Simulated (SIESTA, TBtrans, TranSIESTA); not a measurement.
# 3 layers of Pt in Ir(111), on the host's in-plane sites (relaxed at zero bias, lead layers held): electron transport, part 3 of 5

Wanted: T(E) and the current-voltage curve of 3 layers of Pt in Ir(111), on the host's in-plane sites (relaxed at zero bias, lead layers held). The current runs along the third cell vector; the first and last atoms are layers of the leads.

SIESTA 5.4.2, TranSIESTA 5.4.2 and TBtrans 5.4.2; LDA, numerical atomic orbitals (DZP), PseudoDojo norm-conserving files converted to PSML; Green functions with half-infinite leads (the session's first sound run).

So far. Step 3 (One principal layer of the lead): SIESTA lists orbital radii in bohr. The longest on the lead's atoms, 5.78 bohr, is 3.06 Å, so two such orbitals overlap up to 6.12 Å; the nearest atoms of layers two apart are 9.08 Å apart. The projectors of the pseudopotentials let the Hamiltonian reach a little farther than the overlap. Step 4 (The junction at zero bias, case first run): The open region is not held to a fixed charge; it ends 0.0065 electron under neutrality, which is small.

## (5) T(E) at 0 V, case first run

This step: LDA, numerical atomic orbitals (DZP), PseudoDojo norm-conserving files converted to PSML; open system by non-equilibrium Green functions (TBtrans 5.4.2).

With the Hamiltonian fixed, the transmission follows on an energy grid along the real axis; no further self-consistency is needed.

TBT.fdf

```
TS.Voltage 0 eV
%block TBT.k
  18 0 0 0.0
  0 18 0 0.0
  0 0 1 0.0
%endblock TBT.k
%block TBT.Contour.line
  from -1.02 eV to 1.02 eV
  delta 0.04 eV
  method mid-rule
%endblock TBT.Contour.line
TBT.T.Bulk true
TBT.DOS.Gf true
TBT.T.Eig 0
TBT.Elecs.Eta 0.0001 eV
%include DEV.fdf
```

The run is started by

```bash
> OMP_NUM_THREADS=1 mpirun -n 4 tbtrans TBT.fdf > main.tbt0.out
```

What it wrote:

```text
[set-up: chosen lines alone; mixer, timer, moment and ruler lines and repeats of a warning are left out throughout]
                           *  WELCOME TO TBtrans  *
reinit: Reading from file TBT.fdf
reinit: System Label: DEV
tbt: Number of transport k-points = 164
tbt: Electronic temperature (reference)             =  300.0000 K
tbt: No applied bias
tbt:           >> Electrodes <<
tbt: >> Left
tbt:   Chemical shift                               =    0.000000 eV
tbt:   Electronic temperature                       =  300.000000 K
tbt:   Electrode self-energy imaginary Eta          =  0.1000E-03 eV
tbt: >> Right
tbt:   Chemical shift                               =    0.000000 eV
tbt:   Electronic temperature                       =  300.000000 K
tbt:   Electrode self-energy imaginary Eta          =  0.1000E-03 eV
ts:              >> TBtrans contour <<
 Left principal cell is perfect!
 Right principal cell is perfect!
Region (9): [A]-device
  [ 4 -- 12 ]
  [ 1 -- 3 ]
  [ 4 -- 5 ]
  [ 13 -- 15 ]
  [ 11 -- 12 ]
Region (5): [TRI] device region
tbt: [memory] sum of electrode and sparse: 7.859 MB
tbt: Estimated file size of DEV.TBT.nc: 9.199 MB
[...]
Currents (ensure entire Fermi function window):
Left -> Right, V [V] / I [A]:  0.00000     V /  0.00000     A
Left -> Right, V [V] / P [W]:  0.00000     V /  0.00000     W
```

It took 60 s on 4 MPI ranks of Arm Neoverse V1, shared host; peak memory 0.19 GiB.

This step gave:

| Quantity | Value |
| --- | --- |
| transmission at the Fermi level | 0.8903 |
| open channels of the lead | 1.690 |
| conductance | 0.8678 G₀ |
| conductance per area | 1.04e15 S/m² |

One spin. Transmission against energy, zero at the Fermi level:

energy (eV), transmission and a bar from the least value:
```
   -1.000       1.12 ############################
   -0.960       1.11 ############################
   -0.880       1.13 #############################
   -0.840       1.13 #############################
   -0.800       1.12 ############################
   -0.760       1.15 ##############################
   -0.720       1.13 #############################
   -0.680       1.13 #############################
   -0.640       1.13 #############################
   -0.560       1.14 ##############################
   -0.520       1.05 #########################
   -0.440       0.94 ###################
   -0.400       0.93 ##################
   -0.360       0.98 #####################
   -0.280       0.93 ##################
   -0.240       0.89 #################
   -0.200       0.85 ##############
   -0.120       0.88 ################
   -0.080       0.87 ###############
   -0.040       0.88 ################
    0.000       0.89 ################
    0.040       0.84 ##############
    0.080       0.82 #############
    0.120       0.81 ############
    0.200       0.76 ##########
    0.240       0.74 ########
    0.280       0.67 #####
    0.360       0.71 #######
    0.400       0.69 ######
    0.440       0.70 ######
    0.520       0.69 ######
    0.560       0.69 ######
    0.640       0.68 #####
    0.680       0.63 ###
    0.720       0.59 #
    0.800       0.58 
    0.840       0.58 
    0.880       0.58 
    0.960       0.58 
    1.000       0.58
```

At the mean Fermi level; k in fractions of b1, b2. Transmission by k, the first 40 of 164 rows:

```csv
k1,k2,weight,t
-0.4444,2.27e-17,0.006173,0.9385
-0.3889,4.51e-18,0.006173,0.1245
-0.3333,2.59e-17,0.006173,1.617
-0.2778,2.74e-17,0.006173,1.095
-0.2222,1.14e-17,0.006173,1.061
-0.1667,1.29e-17,0.006173,1.028
-0.1111,5.68e-18,0.006173,1.065
-0.05556,2.84e-18,0.006173,0.6873
0,0,0.003086,0.1415
0.5,-1.35e-18,0.003086,0.8723
-0.4444,0.05556,0.006173,1.111
-0.3889,0.05556,0.006173,0.6606
-0.3333,0.05556,0.006173,1.57
-0.2778,0.05556,0.006173,1.116
-0.2222,0.05556,0.006173,1.07
-0.1667,0.05556,0.006173,1.022
-0.1111,0.05556,0.006173,1.002
-0.05556,0.05556,0.006173,1.057
0,0.05556,0.006173,0.6874
0.05556,0.05556,0.006173,0.6873
0.1111,0.05556,0.006173,1.057
0.1667,0.05556,0.006173,1.002
0.2222,0.05556,0.006173,1.022
0.2778,0.05556,0.006173,1.07
0.3333,0.05556,0.006173,1.115
0.3889,0.05556,0.006173,1.57
0.4444,0.05556,0.006173,0.6609
0.5,0.05556,0.006173,1.11
-0.4444,0.1111,0.006173,0.07554
-0.3889,0.1111,0.006173,1.087
-0.3333,0.1111,0.006173,0.9222
-0.2778,0.1111,0.006173,1.117
-0.2222,0.1111,0.006173,0.4797
-0.1667,0.1111,0.006173,1.02
-0.1111,0.1111,0.006173,0.9727
-0.05556,0.1111,0.006173,1.002
0,0.1111,0.006173,1.065
0.05556,0.1111,0.006173,1.057
0.1111,0.1111,0.006173,1.065
0.1667,0.1111,0.006173,1.002
```

Mulliken DOS an atom, one spin over height of the atomic layer and energy from the Fermi level.

Ten even steps from '0' (0.11 states/eV) to '9' (0.97 states/eV), each cell a mean:
```
543000345
765000567
886111688
987111789
998212899
978212879
767313767
566424665
566545665
666656666
456787654
335676533
325666523
224555422
324555423
434666434
534454435
534474435
544484445
333363333
334464433
333555333
```
Columns: height of the atomic layer (Å) from 7.83 to 26.2; rows upwards: energy from the Fermi level (eV) from -1 to 1.

One spin. Table of open channels of the lead by energy, zero at the Fermi level:

```csv
energy (eV),open channels of the lead
-1.000,1.50
-0.960,1.54
-0.880,1.50
-0.840,1.50
-0.800,1.50
-0.720,1.54
-0.680,1.63
-0.640,1.65
-0.560,1.71
-0.520,1.63
-0.440,1.52
-0.400,1.52
-0.360,1.52
-0.280,1.45
-0.240,1.45
-0.200,1.45
-0.120,1.52
-0.080,1.52
-0.040,1.58
0.000,1.69
0.040,1.69
0.080,1.73
0.120,1.75
0.200,1.78
0.240,1.78
0.280,1.75
0.360,1.84
0.400,1.86
0.440,1.99
0.520,2.02
0.560,1.95
0.640,2.02
0.680,1.97
0.720,1.99
0.800,1.76
0.840,1.69
0.880,1.56
0.960,1.29
1.000,1.19
```

One spin; device region. Table of density of states, device by energy, zero at the Fermi level; read off at these points:

energy (eV), density of states, device (states/eV) and a bar from the least value:
```
   -1.000       4.08 #########
   -0.920       4.53 #############
   -0.880       4.32 ###########
   -0.800       3.93 ########
   -0.720       4.31 ###########
   -0.640       5.29 ####################
   -0.600       4.44 ############
   -0.520       4.33 ###########
   -0.440       4.90 ################
   -0.360       4.49 #############
   -0.320       4.05 #########
   -0.240       3.67 #####
   -0.160       5.40 #####################
   -0.120       4.05 #########
   -0.040       5.23 ###################
    0.000       6.31 #############################
    0.040       5.51 ######################
    0.120       6.39 #############################
    0.160       5.81 ########################
    0.240       5.59 ######################
    0.280       5.72 #######################
    0.320       5.06 ##################
    0.360       5.19 ###################
    0.440       5.75 ########################
    0.480       5.99 ##########################
    0.520       5.87 #########################
    0.600       6.25 ############################
    0.640       6.46 ##############################
    0.720       5.62 #######################
    0.800       5.24 ###################
    0.880       4.57 #############
    0.920       3.90 #######
    1.000       3.07
```

The conductance is 0.868 G0. By hand: With G0 = 2e²/h = 77.48 µS, G = 0.868 × 77.48 µS = 67.2 µS, a resistance of 14.9 kΩ a cell. Per area that is a resistance of 9.6e-4 Ω µm², or 0.459 fΩ m² once the contact resistance of the lead's 1.655 channels (thermal mean) is taken off.

(Continued in part 4 of 5.)

[Logs are printed without paths, hosts, clocks, repeated set-up lines and the standing remarks that a program may print on its own settings, such as how far it seeks lower states.]

[Hosts, paths, dates, database ids (printed as entryN), source tags and the programs' standing remarks are cut or masked in the printed files.]

[The hand estimate by Mott's formula is printed only where it lies within 25 % of the full integral.]
